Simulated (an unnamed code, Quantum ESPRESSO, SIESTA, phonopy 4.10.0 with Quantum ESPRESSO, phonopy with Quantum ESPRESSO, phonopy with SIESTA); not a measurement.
## Li3SCl (Pm-3m): zone-centre modes from displaced atoms

Aim: the zone-centre modes of Li3SCl (Pm-3m) from the forces on displaced atoms, in more than one program.

Program: Quantum ESPRESSO 7.5. Level of theory: DFT PBE, plane waves, GBRV ultrasoft pseudopotentials (first level). Results are calculated unless marked as measured.

The structure was built from a prototype and need not be the compound's stable phase.

## 1. The starting structure

The structure is cubic, space group Pm-3m (No. 221). Conventional cell: a = 5.304 Å, b = 5.304 Å, c = 5.304 Å, α = 90.00°, β = 90.00°, γ = 90.00°. Nearest to Cl lie 12 Li at 3.75 Å. Nearest to S lie 6 Li at 2.65 Å. Li has 2 S at 2.65 Å nearest. Farther neighbours and most contacts between anions are not listed.

## 2. A probe with smearing

A cheap run with smearing and empty bands tells whether the crystal has a gap, which sets the smearing width and the k meshes later on.

This step: DFT PBE, scalar-relativistic, plane waves, PAW; PAW set soft_1 (unnamed code).

Input file input.yaml:

```yaml
crystal:
  lattice:
    - [5.304, 0.0, 0.0]
    - [0.0, 5.304, 0.0]
    - [0.0, 0.0, 5.304]
  atoms:
    - { symbol: Cl, position: [0.0, 0.0, 0.0] }
    - { symbol: S, position: [0.5, 0.5, 0.5] }
    - { symbol: Li, position: [0.5, 0.5, 0.0] }
    - { symbol: Li, position: [0.5, 0.0, 0.5] }
    - { symbol: Li, position: [0.0, 0.5, 0.5] }
kpoints:
  mp_grid: { grid: [4, 4, 4] }
hamiltonian:
  xc: pbe
  pseudopotentials: { kind: paw, paw: { folder: soft_1 } }
scf:
  occupations: { method: gaussian, width: 0.1 }
output:
  forces: true
  stress: true
  eigenvalues: true
```

Launch:

```sh
$ dft run input.yaml --threads 4 --pin off --max-ram 9216MiB --backend cpu --events-out ev --progress --plain --runs-dir out
```

Numbers of over 12 decimals in the logs are rounded to 6 here.

Output:

```text
Engine: dft, aarch64-unknown-linux-gnu
Pseudopotentials: kind: paw
Pseudopotential: Cl, paw, valence charge 7, recommended cutoff 420 eV (normal), soft_1/Cl.paw
Pseudopotential: S, paw, valence charge 6, recommended cutoff 420 eV (normal), soft_1/S.paw
Pseudopotential: Li, paw, valence charge 3, recommended cutoff 420 eV (normal), soft_1/Li.paw
Functional definition: PBE
  parameter kappa = 0.804
  parameter beta = 0.066725
  exchange = pbe_x(kappa = kappa, mu = beta*pi^2/3)
  correlation = pbe_c(beta = beta)
Crystal: 5 atoms, lattice volume = 149.214 Å³
Basis set: ecut = 420 eV, 2945 PW (Γ), exchange–correlation on 72×72×72 points (8 copies of the dense FFT grid, shifted against one another)
Bands: 16, of which v1, the nominal top of the filled ones, is band 11 counted from 1 (10 counted from 0)
Symmetry: 48 space group operations
Space group: Pm-3m (ITA 221), of the structure as read, at distance tolerance 5.3e-5 Å
[...]
Σ components = -2601.276289   (vs F -2601.276289, Δ=0.00e0)
--- Forces (eV/Å), atoms counted from 1 ---
  atom   1  Cl    -0.00000000     0.00000000     0.00000000
  atom   2  S      0.00000000     0.00000000     0.00000000
  atom   3  Li     0.00000000    -0.00000000     0.00000000
  atom   4  Li     0.00000000    -0.00000000    -0.00000000
  atom   5  Li     0.00000000    -0.00000000    -0.00000000
  max |Σ_I F_I| component: 2.58e-29 eV/Å
--- Stress (GPa, compression-positive) ---
       -5.222632       0.000000       0.000000
        0.000000      -5.222632       0.000000
        0.000000       0.000000      -5.222632
  P = ⅓ Tr σ = -5.2226 GPa (-52.226 kbar)
--- Band table (eV; the first three rows and the last of 10) ---
  k-point 0: bands = [... 7 lower, -2.1340, -1.4249, -1.4249, -1.4249, 1.6985, 4.4967, 4.4967, 6.6818]
  k-point 1: bands = [... 7 lower, -2.0237, -1.6720, -1.5153, -1.5153, 2.3425, 4.5434, 4.7152, 6.0433]
  k-point 2: bands = [... 7 lower, -1.7952, -1.7952, -1.7245, -1.7245, 3.5886, 3.7469, 5.1956, 5.5853]
  k-point 9: bands = [... 7 lower, -2.0391, -1.7270, -1.7270, -1.7270, 3.9670, 3.9670, 3.9670, 5.9528]
[key lines of the parts left out:]
SCF converged after 8 iterations
Free energy (F): -2601.276289 eV
Fermi energy:    0.205996 eV
```

Run time: 0.52 s. Hardware: 4 threads of Arm Neoverse V2, shared host; peak memory 0.36 GiB.

Numbers from this step:

```yaml
pressure: -5.223 GPa
gap_on_the_k_mesh: 2.991 eV
volume_per_atom: 29.84 Å³
```

A gap of 3.0 eV opens on this mesh, so the crystal is taken as an insulator; the start stands at -5.2 GPa.

## 3. Relaxing the cell, Quantum ESPRESSO PBE

A level has its own equilibrium cell, which is sought here; levels that aren't relaxed below take the first one's cell. Plane waves with GBRV ultrasoft potentials: the basis doesn't move with the atoms and converges with the cutoff.

This step: DFT PBE, plane waves, GBRV ultrasoft pseudopotentials (Quantum ESPRESSO 7.5).

Input file relax.py:

```python
import os
import numpy as np
from ase.io import read, write
from ase.calculators.espresso import Espresso, EspressoProfile
from ase.constraints import FixSymmetry
from ase.optimize import BFGS
from ase.filters import FrechetCellFilter

def calculator(label):
    return Espresso(profile=EspressoProfile(command='mpirun -n 4 pw.x -nk 4', pseudo_dir=os.path.abspath('pseudo')), directory=label,
                    pseudopotentials={'Cl': 'Cl.upf', 'S': 'S.upf', 'Li': 'Li.upf'}, kpts=(4, 4, 4),
                    input_data=dict(ecutwfc=61.0, ecutrho=366.0, occupations='smearing', smearing='gaussian', degauss=0.002, conv_thr=1e-10,
                                    mixing_beta=0.7, electron_maxstep=200, tprnfor=True, tstress=True, disk_io='none'))

atoms = read('POSCAR')
atoms.set_constraint(FixSymmetry(atoms, symprec=1e-3))
atoms.calc = calculator('relax')
opt = BFGS(FrechetCellFilter(atoms), trajectory='relax.traj')
if not opt.run(fmax=0.002, steps=80):
    raise RuntimeError('relaxation not converged')
print('cell', atoms.cell.cellpar().round(4), 'volume per atom', round(atoms.get_volume() / len(atoms), 4))
```

Input file POSCAR:

```
Cl S  Li
 1.0000000000000000
     5.3040000000000003    0.0000000000000000    0.0000000000000000
     0.0000000000000000    5.3040000000000003    0.0000000000000000
     0.0000000000000000    0.0000000000000000    5.3040000000000003
 Cl  S   Li 
   1   1   3
Direct
  0.0000000000000000  0.0000000000000000  0.0000000000000000
  0.5000000000000000  0.5000000000000000  0.5000000000000000
  0.5000000000000000  0.5000000000000000  0.0000000000000000
  0.5000000000000000  0.0000000000000000  0.5000000000000000
  0.0000000000000000  0.5000000000000000  0.5000000000000000
```

Launch:

```sh
$ python relax.py
```

Output:

```text
[clock times left out]
Step          Energy          fmax
BFGS:    0    -1377.178271        0.972415
BFGS:    1    -1377.218559        0.961436
BFGS:    2    -1377.742222        0.775307
BFGS:    3    -1378.136602        0.528648
BFGS:    4    -1378.361492        0.207874
BFGS:    5    -1378.394006        0.046796
BFGS:    6    -1378.395581        0.003060
BFGS:    7    -1378.395586        0.000018
cell [ 4.5916  4.5916  4.5916 90.     90.     90.    ] volume per atom 19.361
```

The steps of the relaxation:

| step | energy less that of the first step (eV) | volume (Å³) |
| --- | --- | --- |
| 1 | 0.0000 | 149.21 |
| 2 | -0.0403 | 147.98 |
| 3 | -0.5640 | 131.24 |
| 4 | -0.9583 | 116.40 |
| 5 | -1.1832 | 103.24 |
| 6 | -1.2157 | 95.52 |
| 7 | -1.2173 | 96.89 |
| 8 | -1.2173 | 96.80 |

| cell as run | before | after | change |
| --- | --- | --- | --- |
| a (Å) | 5.304 | 4.592 | -13.4 % |
| b (Å) | 5.304 | 4.592 | -13.4 % |
| c (Å) | 5.304 | 4.592 | -13.4 % |
| volume (Å³/atom) | 29.84 | 19.36 | -35.1 % |

The relaxed structure:

```
CELL_PARAMETERS angstrom
4.59162 0.00000 0.00000
0.00000 4.59162 0.00000
0.00000 0.00000 4.59162
ATOMIC_POSITIONS crystal
Cl 0.00000 0.00000 0.00000
S 0.50000 0.50000 0.50000
Li 0.50000 0.50000 0.00000
Li 0.50000 0.00000 0.50000
Li 0.00000 0.50000 0.50000
```

Worked out from the results:

```
volume per atom : 19.36 Å³
```

The cutoff is raised for this step, since the stress converges more slowly than the forces and a low one would shrink the cell.

## 4. Displaced cells, Quantum ESPRESSO PBE (own cell)

At the zone centre all cells move alike, so single atoms of the unit cell are moved, by 0.03 Å along the few directions that symmetry leaves unlike.

Input file forces.py:

```python
import os
import numpy as np
from ase.io import read, write
from ase.calculators.espresso import Espresso, EspressoProfile
from glob import glob

def calculator(label):
    return Espresso(profile=EspressoProfile(command='mpirun -n 4 pw.x -nk 4', pseudo_dir=os.path.abspath('pseudo')), directory=label,
                    pseudopotentials={'Cl': 'Cl.upf', 'S': 'S.upf', 'Li': 'Li.upf'}, kpts=(4, 4, 4),
                    input_data=dict(ecutwfc=45.0, ecutrho=270.0, occupations='smearing', smearing='gaussian', degauss=0.002, conv_thr=1e-10,
                                    mixing_beta=0.7, electron_maxstep=200, tprnfor=True, tstress=False, disk_io='none'))

forces = []
for name in sorted(glob('POSCAR-*')):
    atoms = read(name, format='vasp')
    atoms.calc = calculator(name.replace('POSCAR', 'disp'))
    forces.append(atoms.get_forces())
    print(name, 'energy', round(atoms.get_potential_energy(), 6), 'eV  largest force', round(float(abs(forces[-1]).max()), 5), 'eV/A', flush=True)
np.save('forces.npy', np.array(forces))
```

Input file POSCAR:

```
Cl S  Li
 1.0000000000000000
     4.5916161000000004    0.0000000000000000    0.0000000000000000
     0.0000000000000000    4.5916161000000004    0.0000000000000000
     0.0000000000000000    0.0000000000000000    4.5916161000000004
 Cl  S   Li 
   1   1   3
Direct
  0.0000000000000000  0.0000000000000000  0.0000000000000000
  0.5000000000000000  0.5000000000000000  0.5000000000000000
  0.5000000000000000  0.5000000000000000  0.0000000000000000
  0.5000000000000000  0.0000000000000000  0.5000000000000000
  0.0000000000000000  0.5000000000000000  0.5000000000000000
```

Input file displace.py:

```python
import phonopy
from phonopy.interface.calculator import read_crystal_structure, write_supercells_with_displacements

cell, info = read_crystal_structure('POSCAR', interface_mode='vasp')
ph = phonopy.Phonopy(cell, supercell_matrix=[1, 1, 1], primitive_matrix='P')
ph.generate_displacements(distance=0.03)
write_supercells_with_displacements('vasp', ph.supercell, ph.supercells_with_displacements)
ph.save('phonopy_disp.yaml')
print(len(ph.supercells_with_displacements), 'displaced supercells of', len(ph.supercell), 'atoms')
```

Launch:

```sh
$ python displace.py
$ python forces.py
```

Output:

```text
POSCAR-001 energy -1378.393634 eV  largest force 0.03639 eV/A
POSCAR-002 energy -1378.390365 eV  largest force 0.21978 eV/A
POSCAR-003 energy -1378.392182 eV  largest force 0.14463 eV/A
```

The largest force components lie between 0.036 and 0.22 eV/Å. The forces are taken at 45 Ry, well under the cutoff of the relaxation, so they carry a larger basis error.

## 5. Force constants by phonopy, Quantum ESPRESSO PBE (own cell)

Forces over shifts give the constants, symmetry fills in the rest, and the drift of the forces is removed so that the acoustic modes vanish at Γ.

Input file phonons.py:

```python
import numpy as np
import phonopy

ph = phonopy.load('phonopy_disp.yaml', produce_fc=False, is_nac=False)
f = np.load('forces.npy')
ph.forces = f - f.mean(axis=1, keepdims=True)
ph.produce_force_constants()
ph.symmetrize_force_constants()
ph.run_qpoints([[0, 0, 0]])
print('THz', np.round(ph.qpoints.frequencies[0], 3))
ph.set_irreps([0, 0, 0], degeneracy_tolerance=0.05)
ph.show_irreps()
```

Launch:

```sh
$ python phonons.py
```

Output:

```text
THz [-4.418 -4.418 -4.418 -3.663 -3.663 -3.663  0.     0.     0.     5.179
  5.179  5.179 16.789 16.789 16.789]

-------------------------------
  Irreducible representations
-------------------------------
q-point: [0. 0. 0.]
Point group: m-3m
Point group at q-point: m-3m

Original rotation matrices:

     1         2         3         4         5         6
 --------  --------  --------  --------  --------  --------
  1  0  0  -1  0  0   0 -1  0   0  1  0  -1  0  0   1  0  0
  0  1  0   0 -1  0   1  0  0  -1  0  0   0 -1  0   0  1  0
  0  0  1   0  0 -1   0  0  1   0  0 -1   0  0  1   0  0 -1

     7         8         9        10        11        12
 --------  --------  --------  --------  --------  --------
  0  1  0   0 -1  0   1  0  0  -1  0  0   0 -1  0   0  1  0
 -1  0  0   1  0  0   0 -1  0   0  1  0  -1  0  0   1  0  0
  0  0  1   0  0 -1   0  0 -1   0  0  1   0  0 -1   0  0  1

    13        14        15        16        17        18
 --------  --------  --------  --------  --------  --------
 -1  0  0   1  0  0   0  1  0   0 -1  0   0  0  1   0  0 -1
  0  1  0   0 -1  0   1  0  0  -1  0  0   1  0  0  -1  0  0
  0  0 -1   0  0  1   0  0 -1   0  0  1   0  1  0   0 -1  0

    19        20        21        22        23        24
 --------  --------  --------  --------  --------  --------
  0  0  1   0  0 -1   0  0  1   0  0 -1   0  0  1   0  0 -1
  0 -1  0   0  1  0  -1  0  0   1  0  0   0  1  0   0 -1  0
  1  0  0  -1  0  0   0 -1  0   0  1  0  -1  0  0   1  0  0

    25        26        27        28        29        30
 --------  --------  --------  --------  --------  --------
  0  0 -1   0  0  1   0  0 -1   0  0  1   0  0 -1   0  0  1
  1  0  0  -1  0  0   0 -1  0   0  1  0  -1  0  0   1  0  0
  0 -1  0   0  1  0  -1  0  0   1  0  0   0  1  0   0 -1  0

    31        32        33        34        35        36
 --------  --------  --------  --------  --------  --------
  0  0 -1   0  0  1   0  1  0   0 -1  0   1  0  0  -1  0  0
[...]
37        38        39        40        41        42
 --------  --------  --------  --------  --------  --------
[...]
43        44        45        46        47        48
 --------  --------  --------  --------  --------  --------
[...]
Transformation matrix:

 1.000  0.000  0.000
 0.000  1.000  0.000
 0.000  0.000  1.000

Rotation matrices after transformation matrix:

     E         i        C4        S4       C4^2       sgh
 --------  --------  --------  --------  --------  --------
[...]
C4        S4       C4^2       sgh       C2        sgd
 --------  --------  --------  --------  --------  --------
[...]
C4^2       sgh       C2        sgd       C3        S6
 --------  --------  --------  --------  --------  --------
[...]
C2        sgd       C3        S6        C4        S4
 --------  --------  --------  --------  --------  --------
[...]
C3        S6        C2        sgd       C3        S6
 --------  --------  --------  --------  --------  --------
[...]
C4        S4        C3        S6        C4        S4
 --------  --------  --------  --------  --------  --------
[...]
0  1  0   0 -1  0   0  0  1   0  0 -1   0  0  1   0  0 -1
  1  0  0  -1  0  0   1  0  0  -1  0  0   0 -1  0   0  1  0

    C3        S6        C2        sgd       C3        S6
 --------  --------  --------  --------  --------  --------
  0 -1  0   0  1  0  -1  0  0   1  0  0   0 -1  0   0  1  0
  0  0  1   0  0 -1   0  0  1   0  0 -1   0  0 -1   0  0  1
 -1  0  0   1  0  0   0  1  0   0 -1  0   1  0  0  -1  0  0

    C2        sgd       C3        S6        C4        S4
 --------  --------  --------  --------  --------  --------
 -1  0  0   1  0  0   0  1  0   0 -1  0   1  0  0  -1  0  0
  0  0 -1   0  0  1   0  0 -1   0  0  1   0  0 -1   0  0  1
  0 -1  0   0  1  0  -1  0  0   1  0  0   0  1  0   0 -1  0

Character table:

  1 (  -4.418): T1u
    ( 3,   0.0) ( 3, 180.0) ( 1,   0.0) ( 1, 180.0) ( 1, 180.0) ( 1,   0.0)
    ( 1,   0.0) ( 1, 180.0) ( 1, 180.0) ( 1,   0.0) ( 1, 180.0) ( 1,   0.0)
    ( 1, 180.0) ( 1,   0.0) ( 1, 180.0) ( 1,   0.0) ( 0,   0.0) ( 0,   0.0)
    ( 1, 180.0) ( 1,   0.0) ( 0,   0.0) ( 0,   0.0) ( 1,   0.0) ( 1, 180.0)
    ( 0,   0.0) ( 0,   0.0) ( 1, 180.0) ( 1,   0.0) ( 0,   0.0) ( 0,   0.0)
    ( 1,   0.0) ( 1, 180.0) ( 0,   0.0) ( 0,   0.0) ( 1,   0.0) ( 1, 180.0)
    ( 0,   0.0) ( 0,   0.0) ( 1, 180.0) ( 1,   0.0) ( 0,   0.0) ( 0,   0.0)
    ( 1, 180.0) ( 1,   0.0) ( 0,   0.0) ( 0,   0.0) ( 1,   0.0) ( 1, 180.0)

  4 (  -3.663): T2u
    ( 3,   0.0) ( 3, 180.0) ( 1, 180.0) ( 1,   0.0) ( 1, 180.0) ( 1,   0.0)
    ( 1, 180.0) ( 1,   0.0) ( 1, 180.0) ( 1,   0.0) ( 1,   0.0) ( 1, 180.0)
    ( 1, 180.0) ( 1,   0.0) ( 1,   0.0) ( 1, 180.0) ( 0,   0.0) ( 0,   0.0)
    ( 1,   0.0) ( 1, 180.0) ( 0,   0.0) ( 0,   0.0) ( 1, 180.0) ( 1,   0.0)
    ( 0,   0.0) ( 0,   0.0) ( 1,   0.0) ( 1, 180.0) ( 0,   0.0) ( 0,   0.0)
    ( 1, 180.0) ( 1,   0.0) ( 0,   0.0) ( 0,   0.0) ( 1, 180.0) ( 1,   0.0)
    ( 0,   0.0) ( 0,   0.0) ( 1,   0.0) ( 1, 180.0) ( 0,   0.0) ( 0,   0.0)
    ( 1,   0.0) ( 1, 180.0) ( 0,   0.0) ( 0,   0.0) ( 1, 180.0) ( 1,   0.0)

  7 (  -0.000): T1u
[...]
10 (   5.179): T1u
[...]
13 (  16.789): T1u
    ( 3,   0.0) ( 3, 180.0) ( 1,   0.0) ( 1, 180.0) ( 1, 180.0) ( 1,   0.0)
    ( 1,   0.0) ( 1, 180.0) ( 1, 180.0) ( 1,   0.0) ( 1, 180.0) ( 1,   0.0)
    ( 1, 180.0) ( 1,   0.0) ( 1, 180.0) ( 1,   0.0) ( 0,   0.0) ( 0,   0.0)
    ( 1, 180.0) ( 1,   0.0) ( 0,   0.0) ( 0,   0.0) ( 1,   0.0) ( 1, 180.0)
    ( 0,   0.0) ( 0,   0.0) ( 1, 180.0) ( 1,   0.0) ( 0,   0.0) ( 0,   0.0)
    ( 1,   0.0) ( 1, 180.0) ( 0,   0.0) ( 0,   0.0) ( 1,   0.0) ( 1, 180.0)
    ( 0,   0.0) ( 0,   0.0) ( 1, 180.0) ( 1,   0.0) ( 0,   0.0) ( 0,   0.0)
    ( 1, 180.0) ( 1,   0.0) ( 0,   0.0) ( 0,   0.0) ( 1,   0.0) ( 1, 180.0)
```

Numbers from this step:

| Item | Value |
| --- | --- |
| highest optical zone-centre mode (no LO-TO term) | 560.0 cm⁻¹ |
| lowest optical zone-centre mode | -147.4 cm⁻¹ |

No LO-TO term; unit eigenvectors of the mass-weighted matrix. The modes at Γ (shares of kinetic energy by element, %) (negative means imaginary):

| mode | frequency (cm⁻¹) | symmetry | Cl % | S % | Li % |
| --- | --- | --- | --- | --- | --- |
| 1 | -147.4 | T1u | 34 | 0 | 66 |
| 2 | -147.4 | T1u | 34 | 0 | 66 |
| 3 | -147.4 | T1u | 34 | 0 | 66 |
| 4 | -122.2 | T2u | 0 | 0 | 100 |
| 5 | -122.2 | T2u | 0 | 0 | 100 |
| 6 | -122.2 | T2u | 0 | 0 | 100 |
| 7 | 0.0 | T1u | 40 | 36 | 24 |
| 8 | 0.0 | T1u | 40 | 36 | 24 |
| 9 | 0.0 | T1u | 40 | 36 | 24 |
| 10 | 172.8 | T1u | 26 | 48 | 26 |
| 11 | 172.8 | T1u | 26 | 48 | 26 |
| 12 | 172.8 | T1u | 26 | 48 | 26 |
| 13 | 560.0 | T1u | 0 | 15 | 85 |
| 14 | 560.0 | T1u | 0 | 15 | 85 |
| 15 | 560.0 | T1u | 0 | 15 | 85 |

Displacements in mode 3 (-147.4 cm⁻¹), the largest set to 1:
```
Cl1  0.45  0.00  0.00
S2  -0.04  0.00  0.00
Li3 -1.00  0.00  0.00
Li4 -1.00  0.00  0.00
Li5 -0.12  0.00  0.00
```

Displacements in mode 14 (560.0 cm⁻¹), the largest set to 1:
```
Cl1  0.00  0.00  0.00
S2   0.00  0.05 -0.20
Li3  0.00  0.01  1.00
Li4  0.00 -0.27 -0.04
Li5  0.00  0.01 -0.04
```

The lowest optical mode at Γ is imaginary, 147i cm⁻¹.

## 6. The level's own cell, SIESTA PBE DZP

A level has its own equilibrium cell, which is sought here; levels that aren't relaxed below take the first one's cell. Strictly confined atomic orbitals (DZP) keep the basis small; forces then carry an error of the basis and a ripple from the real-space grid.

This step: DFT PBE, numerical atomic orbitals (DZP), PseudoDojo norm-conserving pseudopotentials converted to PSML (SIESTA 5.4.2).

Input file relax.py:

```python
import os
import numpy as np
from ase.io import read, write
from ase.units import Rydberg
from ase.calculators.siesta import Siesta
from ase.calculators.siesta.parameters import Species
from ase.constraints import FixSymmetry
from ase.optimize import BFGS
from ase.filters import FrechetCellFilter

def calculator(label):
    return Siesta(label='siesta', directory=label, command='mpirun -n 4 siesta < PREFIX.fdf > PREFIX.out', xc='PBE', basis_set='DZP',
                  energy_shift=0.005 * Rydberg, mesh_cutoff=800 * Rydberg, spin='non-polarized', pseudo_path=os.path.abspath('pseudo'), symlink_pseudos=True,
                  species=[Species(symbol=e, basis_set='DZP', pseudopotential=e + '.psml') for e in ['Cl', 'S', 'Li']],
                  fdf_arguments={'kgrid.MonkhorstPack': ['4 0 0 0.0', '0 4 0 0.0', '0 0 4 0.0'], 'SCF.DM.Tolerance': 1e-6, 'MaxSCFIterations': 200, 'SCF.MustConverge': True,
                                 'ElectronicTemperature': '0.01 eV', 'SCF.Mixer.Weight': 0.2, 'SCF.Mixer.History': 8, 'Diag.ParallelOverK': True, 'PAO.Polarization.NonPerturbative': True,
                                 'Grid.CellSampling': ['0.5 0.5 0.0', '0.5 0.0 0.5', '0.0 0.5 0.5']})

atoms = read('POSCAR')
atoms.set_constraint(FixSymmetry(atoms, symprec=1e-3))
atoms.calc = calculator('relax')
opt = BFGS(FrechetCellFilter(atoms), trajectory='relax.traj')
if not opt.run(fmax=0.002, steps=80):
    raise RuntimeError('relaxation not converged')
print('cell', atoms.cell.cellpar().round(4), 'volume per atom', round(atoms.get_volume() / len(atoms), 4))
```

POSCAR is that of step 4.

Launch:

```sh
$ python relax.py
```

Output:

```text
[clock times left out]
Step          Energy          fmax
BFGS:    0    -1340.719950        0.007247
BFGS:    1    -1340.719952        0.007006
BFGS:    2    -1340.719982        0.000360
cell [ 4.5945  4.5945  4.5945 90.     90.     90.    ] volume per atom 19.3971
```

No atom moved by 0.005 Å in the relaxation.

Numbers from this step:

- volume per atom: 19.40 Å³

Its volume is 0.2 % above that of the first level.

(Part 1 of 2 ends here.)

[Host names and launcher messages were left out of these logs when they were recorded.]

[Logs are printed without paths, hosts, clocks, repeated set-up lines and the standing remarks that a program may print on its own settings, such as how far it seeks lower states.]

[Hosts, paths, dates, database ids (printed as entryN), source tags and the programs' standing remarks are cut or masked in the printed files.]
